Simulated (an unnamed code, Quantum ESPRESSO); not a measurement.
# Charging 1T-TiSSe, 1 layer, part 3 of 5

Wanted: the capacitance of 1T-TiSSe, 1 layer by the effective screening medium.

Quantum ESPRESSO 7.5; plane-wave DFT, PBE, GBRV ultrasoft pseudopotentials; geometry by the unnamed code with PAW datasets.

So far. Step 3 (SCF with pw.x: charge -0.0314 e): Inside the slab this potential holds the local part of the pseudopotentials, which can be repulsive at the nuclei; only its value in the vacuum has a meaning of its own. Step 3 (SCF with pw.x: charge -0.0314 e): Gauss's law asks for a slope of 180.95 q/A = -0.543 eV/Å in the gap; the run gives -0.542.

### Step 4. Ground state: charge -0.0157 e

The charge is stepped; where the run before has converged, its density is the start.

q1.in reads:

```
&control
  prefix = 'q1'
  outdir = './out'
  pseudo_dir = './pseudo'
  calculation = 'scf'
  tprnfor = .true.
/
&system
  ibrav = 0
  nat = 3
  ntyp = 3
  ecutwfc = 40
  ecutrho = 200
  occupations = 'smearing'
  smearing = 'fd'
  degauss = 0.004
  assume_isolated = 'esm'
  esm_bc = 'bc3'
  tot_charge = -0.0157
/
&electrons
  conv_thr = 1e-08
  mixing_beta = 0.4
  electron_maxstep = 120
  mixing_mode = 'local-TF'
  startingpot = 'file'
/
ATOMIC_SPECIES
  Se  78.9710  se_pbe_v1.uspp.F.UPF
  Ti  47.8670  ti_pbe_v1.4.uspp.F.UPF
  S   32.0600  s_pbe_v1.4.uspp.F.UPF
CELL_PARAMETERS angstrom
  3.47712380629144 0.00000000000000 0.00000000000000
  -1.73856190314572 3.01127754835202 -0.00000000000000
  0.00000000000000 0.00000000000000 19.25481145020000
ATOMIC_POSITIONS crystal
  Se  0.666666666667 0.333333333333 -0.024958118639
  Ti  0.000000000000 0.000000000000 0.059412200463
  S   0.333333333333 0.666666666667 0.128828260664
K_POINTS automatic
  30 30 1 0 0 0
```

Started as:

```bash
$ cp -r out/q0.save out/q1.save
$ OMP_NUM_THREADS=1 mpirun -n 4 pw.x -nk 4 -in q1.in > q1.out
```

What it wrote:

```text
[banner, memory and clock lines left out]
Program PWSCF v.7.5 starts
[...]
Message from routine setup:
[...]
number of electrons       =        24.02
     number of Kohn-Sham states=           16
     kinetic-energy cutoff     =      40.0000  Ry
     charge density cutoff     =     200.0000  Ry
[...]
number of k points=    91  Fermi-Dirac smearing, width (Ry)=  0.0040
[...]
Dense  grid:    64969 G-vectors     FFT dimensions: (  30,  30, 180)
[...]
The initial density is read from file :
[...]
negative rho (up, down):  3.899E-03 0.000E+00
     Starting wfcs are   18 randomized atomic wfcs
[...]
negative rho (up, down):  3.723E-03 0.000E+00
[...]
estimated scf accuracy    <       0.01409867 Ry
[...]
negative rho (up, down):  3.544E-03 0.000E+00
[...]
estimated scf accuracy    <       0.00787888 Ry
[...]
negative rho (up, down):  3.512E-03 0.000E+00
[...]
estimated scf accuracy    <       0.00090794 Ry
[...]
negative rho (up, down):  3.499E-03 0.000E+00
[...]
estimated scf accuracy    <       0.00089724 Ry
[...]
negative rho (up, down):  3.340E-03 0.000E+00
[...]
estimated scf accuracy    <       0.00112068 Ry
[...]
negative rho (up, down):  3.328E-03 0.000E+00
[...]
estimated scf accuracy    <       0.00020922 Ry
[...]
negative rho (up, down):  3.325E-03 0.000E+00
[...]
estimated scf accuracy    <       0.00014787 Ry
[...]
negative rho (up, down):  3.364E-03 0.000E+00
[...]
estimated scf accuracy    <       0.00016088 Ry
[...]
negative rho (up, down):  3.690E-03 0.000E+00
[...]
estimated scf accuracy    <       0.00019971 Ry
[...]
negative rho (up, down):  3.723E-03 0.000E+00
[...]
estimated scf accuracy    <       0.00003382 Ry
[...]
negative rho (up, down):  3.612E-03 0.000E+00
[...]
estimated scf accuracy    <       0.00004865 Ry
[...]
negative rho (up, down):  3.702E-03 0.000E+00
[...]
estimated scf accuracy    <       0.00006574 Ry
[...]
negative rho (up, down):  3.747E-03 0.000E+00
[...]
estimated scf accuracy    <       0.00004588 Ry
[...]
negative rho (up, down):  3.831E-03 0.000E+00
[...]
estimated scf accuracy    <       0.00007512 Ry
[...]
negative rho (up, down):  3.944E-03 0.000E+00
[...]
estimated scf accuracy    <       0.00010821 Ry
[...]
negative rho (up, down):  4.068E-03 0.000E+00
[...]
estimated scf accuracy    <       0.00009540 Ry
[...]
negative rho (up, down):  4.026E-03 0.000E+00
[...]
estimated scf accuracy    <       0.00000922 Ry
[...]
negative rho (up, down):  3.988E-03 0.000E+00
[...]
estimated scf accuracy    <       0.00000347 Ry
[...]
negative rho (up, down):  3.983E-03 0.000E+00
[...]
estimated scf accuracy    <       0.00000142 Ry
[...]
negative rho (up, down):  3.981E-03 0.000E+00
[...]
estimated scf accuracy    <       0.00000008 Ry
[...]
negative rho (up, down):  3.971E-03 0.000E+00
[...]
estimated scf accuracy    <       0.00000018 Ry
[...]
negative rho (up, down):  3.965E-03 0.000E+00
[...]
estimated scf accuracy    <       0.00000008 Ry
[...]
negative rho (up, down):  3.962E-03 0.000E+00
[...]
estimated scf accuracy    <       0.00000002 Ry
[...]
negative rho (up, down):  3.947E-03 0.000E+00
[...]
the Fermi energy is    -3.7914 ev
!    total energy              =    -187.22533888 Ry
     estimated scf accuracy    <          6.1E-09 Ry
     smearing contrib. (-TS)   =      -0.00059453 Ry
     internal energy E=F+TS    =    -187.22474435 Ry
[...]
one-electron contribution =   -5822.52231070 Ry
     hartree contribution      =    2909.06604800 Ry
     xc contribution           =     -56.17210659 Ry
     ewald contribution        =    2782.40362494 Ry
     convergence has been achieved in  24 iterations
     negative rho (up, down):  3.947E-03 0.000E+00
[...]
Total force =     0.002343     Total SCF correction =     0.000174
[...]
```

Read from the output:

* Fermi energy: -3.791 eV
* vacuum line at the lower end of the cell, over the Fermi level: 5.399 eV
* slope of the potential above: -0.2712 eV/Å
* vacuum line at the upper end of the cell, over the Fermi level: 3.791 eV

The electrode's potential over the Fermi level goes from 2.119 to 3.791 eV, the far face's from 5.385 to 5.399 eV.

### Step 5. Self-consistent run

q2.in, as its differences from the input of step 4:

```diff
@@ -1,3 +1,3 @@
 &control
-  prefix = 'q1'
+  prefix = 'q2'
   outdir = './out'
@@ -18,3 +18,3 @@
   esm_bc = 'bc3'
-  tot_charge = -0.0157
+  tot_charge = 0.0
 /
```

Started as:

```bash
$ cp -r out/q1.save out/q2.save
$ OMP_NUM_THREADS=1 mpirun -n 4 pw.x -nk 4 -in q2.in > q2.out
```

What it wrote:

```text
[banner, memory and clock lines left out]
Program PWSCF v.7.5 starts
[...]
Message from routine setup:
[...]
number of electrons       =        24.00
     number of Kohn-Sham states=           16
     kinetic-energy cutoff     =      40.0000  Ry
     charge density cutoff     =     200.0000  Ry
[...]
number of k points=    91  Fermi-Dirac smearing, width (Ry)=  0.0040
[...]
Dense  grid:    64969 G-vectors     FFT dimensions: (  30,  30, 180)
[...]
The initial density is read from file :
[...]
negative rho (up, down):  3.944E-03 0.000E+00
     Starting wfcs are   18 randomized atomic wfcs
[...]
negative rho (up, down):  3.764E-03 0.000E+00
[...]
estimated scf accuracy    <       0.01415350 Ry
[...]
negative rho (up, down):  3.593E-03 0.000E+00
[...]
estimated scf accuracy    <       0.00787201 Ry
[...]
negative rho (up, down):  3.555E-03 0.000E+00
[...]
estimated scf accuracy    <       0.00095812 Ry
[...]
negative rho (up, down):  3.529E-03 0.000E+00
[...]
estimated scf accuracy    <       0.00091826 Ry
[...]
negative rho (up, down):  3.369E-03 0.000E+00
[...]
estimated scf accuracy    <       0.00119692 Ry
[...]
negative rho (up, down):  3.357E-03 0.000E+00
[...]
estimated scf accuracy    <       0.00023017 Ry
[...]
negative rho (up, down):  3.357E-03 0.000E+00
[...]
estimated scf accuracy    <       0.00015968 Ry
[...]
negative rho (up, down):  3.367E-03 0.000E+00
[...]
estimated scf accuracy    <       0.00018427 Ry
[...]
negative rho (up, down):  3.572E-03 0.000E+00
[...]
estimated scf accuracy    <       0.00021320 Ry
[...]
negative rho (up, down):  3.603E-03 0.000E+00
[...]
estimated scf accuracy    <       0.00005700 Ry
[...]
negative rho (up, down):  3.535E-03 0.000E+00
[...]
estimated scf accuracy    <       0.00003598 Ry
[...]
negative rho (up, down):  3.591E-03 0.000E+00
[...]
estimated scf accuracy    <       0.00004812 Ry
[...]
negative rho (up, down):  3.770E-03 0.000E+00
[...]
estimated scf accuracy    <       0.00010282 Ry
[...]
negative rho (up, down):  3.784E-03 0.000E+00
[...]
estimated scf accuracy    <       0.00008689 Ry
[...]
negative rho (up, down):  3.806E-03 0.000E+00
[...]
estimated scf accuracy    <       0.00007286 Ry
[...]
negative rho (up, down):  4.006E-03 0.000E+00
[...]
estimated scf accuracy    <       0.00003570 Ry
[...]
negative rho (up, down):  3.950E-03 0.000E+00
[...]
estimated scf accuracy    <       0.00000476 Ry
[...]
negative rho (up, down):  3.993E-03 0.000E+00
[...]
estimated scf accuracy    <       0.00000220 Ry
[...]
negative rho (up, down):  3.926E-03 0.000E+00
[...]
estimated scf accuracy    <       0.00000377 Ry
[...]
negative rho (up, down):  3.909E-03 0.000E+00
[...]
estimated scf accuracy    <       0.00000065 Ry
[...]
negative rho (up, down):  3.949E-03 0.000E+00
[...]
estimated scf accuracy    <       0.00000021 Ry
[...]
negative rho (up, down):  3.955E-03 0.000E+00
[...]
estimated scf accuracy    <       0.00000018 Ry
[...]
negative rho (up, down):  3.959E-03 0.000E+00
[...]
estimated scf accuracy    <       0.00000024 Ry
[...]
negative rho (up, down):  3.938E-03 0.000E+00
[...]
estimated scf accuracy    <       0.00000019 Ry
[...]
negative rho (up, down):  3.955E-03 0.000E+00
[...]
estimated scf accuracy    <       0.00000016 Ry
[...]
negative rho (up, down):  3.951E-03 0.000E+00
[...]
estimated scf accuracy    <       0.00000039 Ry
[...]
negative rho (up, down):  3.967E-03 0.000E+00
[...]
estimated scf accuracy    <       0.00000005 Ry
[...]
negative rho (up, down):  3.985E-03 0.000E+00
[...]
the Fermi energy is    -5.4800 ev
!    total energy              =    -187.21998999 Ry
     estimated scf accuracy    <          6.6E-09 Ry
     smearing contrib. (-TS)   =      -0.00051803 Ry
     internal energy E=F+TS    =    -187.21947196 Ry
[...]
one-electron contribution =   -5819.58190565 Ry
     hartree contribution      =    2906.12109932 Ry
     xc contribution           =     -56.16229058 Ry
     ewald contribution        =    2782.40362494 Ry
     convergence has been achieved in  28 iterations
     negative rho (up, down):  3.985E-03 0.000E+00
[...]
Total force =     0.000679     Total SCF correction =     0.000068
[...]
```

Numbers from this step:

| Property | Result |
| --- | --- |
| Fermi energy | -5.48 eV |
| vacuum line at the lower end of the cell, over the Fermi level | 5.419 eV |
| slope of the potential above | 4.47e-5 eV/Å |
| vacuum line at the upper end of the cell, over the Fermi level | 5.480 eV |

The run needed 28 iterations to bring the estimated error under 1e-08 Ry.

The electrode's potential over the Fermi level goes from 3.791 to 5.480 eV, the far face's from 5.399 to 5.419 eV.

### Step 6. Self-consistent run: charge 0.0157 e

q3.in, as its differences from the input of step 5:

```diff
@@ -1,3 +1,3 @@
 &control
-  prefix = 'q2'
+  prefix = 'q3'
   outdir = './out'
@@ -18,3 +18,3 @@
   esm_bc = 'bc3'
-  tot_charge = 0.0
+  tot_charge = 0.0157
 /
```

Started as:

```bash
$ cp -r out/q2.save out/q3.save
$ OMP_NUM_THREADS=1 mpirun -n 4 pw.x -nk 4 -in q3.in > q3.out
```

What it wrote:

```text
[banner, memory and clock lines left out]
Program PWSCF v.7.5 starts
[...]
Message from routine setup:
[...]
number of electrons       =        23.98
     number of Kohn-Sham states=           16
     kinetic-energy cutoff     =      40.0000  Ry
     charge density cutoff     =     200.0000  Ry
[...]
number of k points=    91  Fermi-Dirac smearing, width (Ry)=  0.0040
[...]
Dense  grid:    64969 G-vectors     FFT dimensions: (  30,  30, 180)
[...]
The initial density is read from file :
[...]
negative rho (up, down):  3.983E-03 0.000E+00
     Starting wfcs are   18 randomized atomic wfcs
[...]
negative rho (up, down):  3.788E-03 0.000E+00
[...]
estimated scf accuracy    <       0.01427359 Ry
[...]
negative rho (up, down):  3.596E-03 0.000E+00
[...]
estimated scf accuracy    <       0.00774611 Ry
[...]
negative rho (up, down):  3.557E-03 0.000E+00
[...]
estimated scf accuracy    <       0.00099048 Ry
[...]
negative rho (up, down):  3.576E-03 0.000E+00
[...]
estimated scf accuracy    <       0.00091752 Ry
[...]
negative rho (up, down):  3.419E-03 0.000E+00
[...]
estimated scf accuracy    <       0.00124780 Ry
[...]
negative rho (up, down):  3.410E-03 0.000E+00
[...]
estimated scf accuracy    <       0.00022499 Ry
[...]
negative rho (up, down):  3.410E-03 0.000E+00
[...]
estimated scf accuracy    <       0.00014561 Ry
[...]
negative rho (up, down):  3.426E-03 0.000E+00
[...]
estimated scf accuracy    <       0.00015084 Ry
[...]
negative rho (up, down):  3.678E-03 0.000E+00
[...]
estimated scf accuracy    <       0.00016774 Ry
[...]
negative rho (up, down):  3.685E-03 0.000E+00
[...]
estimated scf accuracy    <       0.00008981 Ry
[...]
negative rho (up, down):  3.682E-03 0.000E+00
[...]
estimated scf accuracy    <       0.00012822 Ry
[...]
negative rho (up, down):  3.816E-03 0.000E+00
[...]
estimated scf accuracy    <       0.00016070 Ry
[...]
negative rho (up, down):  3.864E-03 0.000E+00
[...]
estimated scf accuracy    <       0.00026252 Ry
[...]
negative rho (up, down):  3.844E-03 0.000E+00
[...]
estimated scf accuracy    <       0.00030664 Ry
[...]
negative rho (up, down):  3.844E-03 0.000E+00
[...]
estimated scf accuracy    <       0.00031207 Ry
[...]
negative rho (up, down):  3.543E-03 0.000E+00
[...]
estimated scf accuracy    <       0.00028485 Ry
[...]
negative rho (up, down):  3.593E-03 0.000E+00
[...]
estimated scf accuracy    <       0.00001162 Ry
[...]
negative rho (up, down):  3.648E-03 0.000E+00
[...]
estimated scf accuracy    <       0.00000365 Ry
[...]
negative rho (up, down):  3.891E-03 0.000E+00
[...]
estimated scf accuracy    <       0.00000359 Ry
[...]
negative rho (up, down):  3.973E-03 0.000E+00
[...]
estimated scf accuracy    <       0.00000070 Ry
[...]
negative rho (up, down):  3.960E-03 0.000E+00
[...]
estimated scf accuracy    <       0.00000173 Ry
[...]
negative rho (up, down):  3.998E-03 0.000E+00
[...]
estimated scf accuracy    <       0.00000114 Ry
[...]
negative rho (up, down):  3.993E-03 0.000E+00
[...]
estimated scf accuracy    <       0.00000011 Ry
[...]
negative rho (up, down):  3.992E-03 0.000E+00
[...]
estimated scf accuracy    <       0.00000009 Ry
[...]
negative rho (up, down):  3.993E-03 0.000E+00
[...]
estimated scf accuracy    <       0.00000006 Ry
[...]
negative rho (up, down):  4.012E-03 0.000E+00
[...]
estimated scf accuracy    <       0.00000002 Ry
[...]
negative rho (up, down):  4.014E-03 0.000E+00
[...]
estimated scf accuracy    <       0.00000002 Ry
[...]
negative rho (up, down):  4.019E-03 0.000E+00
[...]
the Fermi energy is    -7.1785 ev
!    total energy              =    -187.21268848 Ry
     estimated scf accuracy    <          9.0E-09 Ry
     smearing contrib. (-TS)   =      -0.00043293 Ry
     internal energy E=F+TS    =    -187.21225555 Ry
[...]
one-electron contribution =   -5816.62944893 Ry
     hartree contribution      =    2903.16579217 Ry
     xc contribution           =     -56.15222373 Ry
     ewald contribution        =    2782.40362494 Ry
     convergence has been achieved in  28 iterations
     negative rho (up, down):  4.019E-03 0.000E+00
[...]
Total force =     0.003050     Total SCF correction =     0.000240
[...]
```

This step gave:

* Fermi energy: -7.178 eV
* vacuum line at the lower end of the cell, over the Fermi level: 5.440 eV
* slope of the potential above: 0.2713 eV/Å
* vacuum line at the upper end of the cell, over the Fermi level: 7.178 eV

The electrode's potential over the Fermi level goes from 5.480 to 7.178 eV, the far face's from 5.419 to 5.440 eV.

### Step 7. Self-consistent run: charge 0.0314 e

q4.in, as its differences from the input of step 6:

```diff
@@ -1,3 +1,3 @@
 &control
-  prefix = 'q3'
+  prefix = 'q4'
   outdir = './out'
@@ -18,3 +18,3 @@
   esm_bc = 'bc3'
-  tot_charge = 0.0157
+  tot_charge = 0.0314
 /
```

Started as:

```bash
$ cp -r out/q3.save out/q4.save
$ OMP_NUM_THREADS=1 mpirun -n 4 pw.x -nk 4 -in q4.in > q4.out
```

What it wrote:

```text
[banner, memory and clock lines left out]
Program PWSCF v.7.5 starts
[...]
Message from routine setup:
[...]
number of electrons       =        23.97
     number of Kohn-Sham states=           16
     kinetic-energy cutoff     =      40.0000  Ry
     charge density cutoff     =     200.0000  Ry
[...]
number of k points=    91  Fermi-Dirac smearing, width (Ry)=  0.0040
[...]
Dense  grid:    64969 G-vectors     FFT dimensions: (  30,  30, 180)
[...]
The initial density is read from file :
[...]
negative rho (up, down):  4.016E-03 0.000E+00
     Starting wfcs are   18 randomized atomic wfcs
[...]
negative rho (up, down):  3.822E-03 0.000E+00
[...]
estimated scf accuracy    <       0.01434796 Ry
[...]
negative rho (up, down):  3.649E-03 0.000E+00
[...]
estimated scf accuracy    <       0.00772364 Ry
[...]
negative rho (up, down):  3.618E-03 0.000E+00
[...]
estimated scf accuracy    <       0.00106733 Ry
[...]
negative rho (up, down):  3.612E-03 0.000E+00
[...]
estimated scf accuracy    <       0.00092851 Ry
[...]
negative rho (up, down):  3.461E-03 0.000E+00
[...]
estimated scf accuracy    <       0.00145094 Ry
[...]
negative rho (up, down):  3.451E-03 0.000E+00
[...]
estimated scf accuracy    <       0.00024747 Ry
[...]
negative rho (up, down):  3.458E-03 0.000E+00
[...]
estimated scf accuracy    <       0.00014675 Ry
[...]
negative rho (up, down):  3.455E-03 0.000E+00
[...]
estimated scf accuracy    <       0.00011887 Ry
[...]
negative rho (up, down):  3.492E-03 0.000E+00
[...]
estimated scf accuracy    <       0.00010898 Ry
[...]
negative rho (up, down):  3.534E-03 0.000E+00
[...]
estimated scf accuracy    <       0.00004482 Ry
[...]
negative rho (up, down):  3.541E-03 0.000E+00
[...]
estimated scf accuracy    <       0.00015495 Ry
[...]
negative rho (up, down):  3.595E-03 0.000E+00
[...]
estimated scf accuracy    <       0.00009881 Ry
[...]
negative rho (up, down):  3.735E-03 0.000E+00
[...]
estimated scf accuracy    <       0.00004982 Ry
[...]
negative rho (up, down):  3.769E-03 0.000E+00
[...]
estimated scf accuracy    <       0.00001074 Ry
[...]
negative rho (up, down):  3.787E-03 0.000E+00
[...]
estimated scf accuracy    <       0.00000233 Ry
[...]
negative rho (up, down):  3.774E-03 0.000E+00
[...]
estimated scf accuracy    <       0.00000377 Ry
[...]
negative rho (up, down):  3.754E-03 0.000E+00
[...]
estimated scf accuracy    <       0.00000835 Ry
[...]
negative rho (up, down):  3.756E-03 0.000E+00
[...]
estimated scf accuracy    <       0.00000639 Ry
[...]
negative rho (up, down):  3.754E-03 0.000E+00
[...]
estimated scf accuracy    <       0.00000664 Ry
[...]
negative rho (up, down):  3.752E-03 0.000E+00
[...]
estimated scf accuracy    <       0.00000511 Ry
[...]
negative rho (up, down):  3.829E-03 0.000E+00
[...]
estimated scf accuracy    <       0.00000384 Ry
[...]
negative rho (up, down):  3.898E-03 0.000E+00
[...]
estimated scf accuracy    <       0.00001864 Ry
[...]
negative rho (up, down):  3.882E-03 0.000E+00
[...]
estimated scf accuracy    <       0.00001047 Ry
[...]
negative rho (up, down):  3.960E-03 0.000E+00
[...]
estimated scf accuracy    <       0.00000130 Ry
[...]
negative rho (up, down):  4.013E-03 0.000E+00
[...]
estimated scf accuracy    <       0.00000156 Ry
[...]
negative rho (up, down):  4.040E-03 0.000E+00
[...]
estimated scf accuracy    <       0.00000007 Ry
[...]
negative rho (up, down):  4.037E-03 0.000E+00
[...]
estimated scf accuracy    <       0.00000006 Ry
[...]
negative rho (up, down):  4.040E-03 0.000E+00
[...]
estimated scf accuracy    <       0.00000005 Ry
[...]
negative rho (up, down):  4.033E-03 0.000E+00
[...]
estimated scf accuracy    <       0.00000005 Ry
[...]
negative rho (up, down):  4.024E-03 0.000E+00
[...]
estimated scf accuracy    <       0.00000014 Ry
[...]
negative rho (up, down):  4.038E-03 0.000E+00
[...]
estimated scf accuracy    <       0.00000006 Ry
[...]
negative rho (up, down):  4.041E-03 0.000E+00
[...]
estimated scf accuracy    <       0.00000013 Ry
[...]
negative rho (up, down):  4.038E-03 0.000E+00
[...]
estimated scf accuracy    <       0.00000002 Ry
[...]
negative rho (up, down):  4.048E-03 0.000E+00
[...]
the Fermi energy is    -8.8910 ev
!    total energy              =    -187.20341925 Ry
     estimated scf accuracy    <          6.4E-09 Ry
     smearing contrib. (-TS)   =      -0.00034353 Ry
     internal energy E=F+TS    =    -187.20307573 Ry
[...]
one-electron contribution =   -5813.66497659 Ry
     hartree contribution      =    2900.20030148 Ry
     xc contribution           =     -56.14202556 Ry
     ewald contribution        =    2782.40362494 Ry
     convergence has been achieved in  34 iterations
     negative rho (up, down):  4.048E-03 0.000E+00
[...]
Total force =     0.005643     Total SCF correction =     0.000245
[...]
```

Numbers from this step:

* Fermi energy: -8.891 eV
* vacuum line at the lower end of the cell, over the Fermi level: 5.472 eV
* slope of the potential above: 0.5425 eV/Å
* vacuum line at the upper end of the cell, over the Fermi level: 8.891 eV

The electrode's potential over the Fermi level goes from 7.178 to 8.891 eV, the far face's from 5.440 to 5.472 eV.

(Continued in part 4 of 5.)

[Logs are printed without paths, hosts, clocks, repeated set-up lines and the standing remarks that a program may print on its own settings, such as how far it seeks lower states.]

[Hosts, paths, dates, database ids (printed as entryN), source tags and the programs' standing remarks are cut or masked in the printed files.]

[Maps of the electrostatic potential energy from the unnamed code leave out the sawtooth potential of an applied field or a dipole correction, so their vacuum need not be flat; planar profiles and work functions include it.]
